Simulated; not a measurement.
# Leakage through LiH between Pd(100) and Pd(100): one more thickness

The current through thinner LiH barriers is known. What leaks through 5 layers at 0.25 V?

Set-up. Plane waves with PAW datasets, PBE; a slab with two metal leads whose outer parts are reservoirs, with density and current solved under bias (Landauer, 300 K). The LiH is strained to the lead's lattice, the interfaces are relaxed in a short slab (PBE+D3(BJ)), and bulk layers are laid on.

Results; the value marked ? is to be predicted:

```
layers of LiH  cell length (Å)  drop between the leads' cuts at 0.25 V (V)  current density at 0.25 V (A/m²)
            1            62.34                                       0.214                         1.36×10¹⁴
            2            64.24                                       0.226                         6.78×10¹³
            3            66.19                                       0.243                         3.02×10¹³
            4            68.11                                       0.247                         1.39×10¹³
            5            70.03                                       0.248                                 ?
```

**Estimate by hand.**

Deep in a barrier the current should fall by a fixed factor for each layer; the steps shown give 2.0, 2.2 and 2.2 per layer. A straight line through ln J for 2, 3 and 4 layers has the slope −0.7929 per layer, a factor of 2.2; with about 1.94 Å per layer that is β = 0.41 Å⁻¹. Then J = exp(33.429 − 0.7929 × 5). Predicted: 6.25×10¹² A/m².

Check against the run:

6.85×10¹² A/m², so the prediction is 8.7 % too low. From 4 to 5 layers the current falls by 2.0 per layer, against the fitted 2.2.

Caveats: On every other k-point the currents of these runs, at any bias, move by up to 3.5 %. A semilocal functional makes the barrier's gap too small; each thickness has its own relaxed interfaces.

Wall times in the study that this comes from, which may hold more runs than are used here (cutoff 420 eV), on shared hosts:

| run | level | formula | atoms | k-mesh | hardware | wall time |
| --- | --- | --- | --- | --- | --- | --- |
| relaxation of atoms | PBE+D3(BJ) | LiHPd4 | 12 | 9×9×1 | 4 threads of Arm Neoverse V2 | 62 s |
| SCF and current under bias | PBE | Li2H2Pd25 | 29 | 7×7×1 | 4 threads of Arm Neoverse V2 | 26 min |
| relaxation of atoms | PBE+D3(BJ) | LiHPd8 | 10 | 9×9×1 | 4 threads of Arm Neoverse V1 | 46 s |
| SCF and current under bias | PBE | LiHPd25 | 27 | 7×7×1 | 4 threads of Arm Neoverse V1 | 28 min |
| relaxation of atoms | PBE+D3(BJ) | Li3H3Pd8 | 14 | 9×9×1 | 4 threads of Arm Neoverse V1 | 87 s |
| SCF and current under bias | PBE | Li3H3Pd25 | 31 | 7×7×1 | 4 threads of Arm Neoverse V1 | 27 min |
| relaxation of atoms | PBE+D3(BJ) | Li5H5Pd8 | 18 | 9×9×1 | 4 threads of AMD EPYC 7R13 (Zen 3) | 2.2 min |
| SCF and current under bias | PBE | LiHPd5 | 35 | 7×7×1 | 4 threads of AMD EPYC 7R13 (Zen 3) | 23 min |
| relaxation of atoms | PBE+D3(BJ) | LiHPd2 | 16 | 9×9×1 | 4 threads of Arm Neoverse V1 | 2 min |
| SCF and current under bias | PBE | Li4H4Pd25 | 33 | 7×7×1 | 4 threads of Arm Neoverse V1 | 27 min |

[Logs are printed without paths, hosts, clocks, repeated set-up lines and the standing remarks that a program may print on its own settings, such as how far it seeks lower states.]
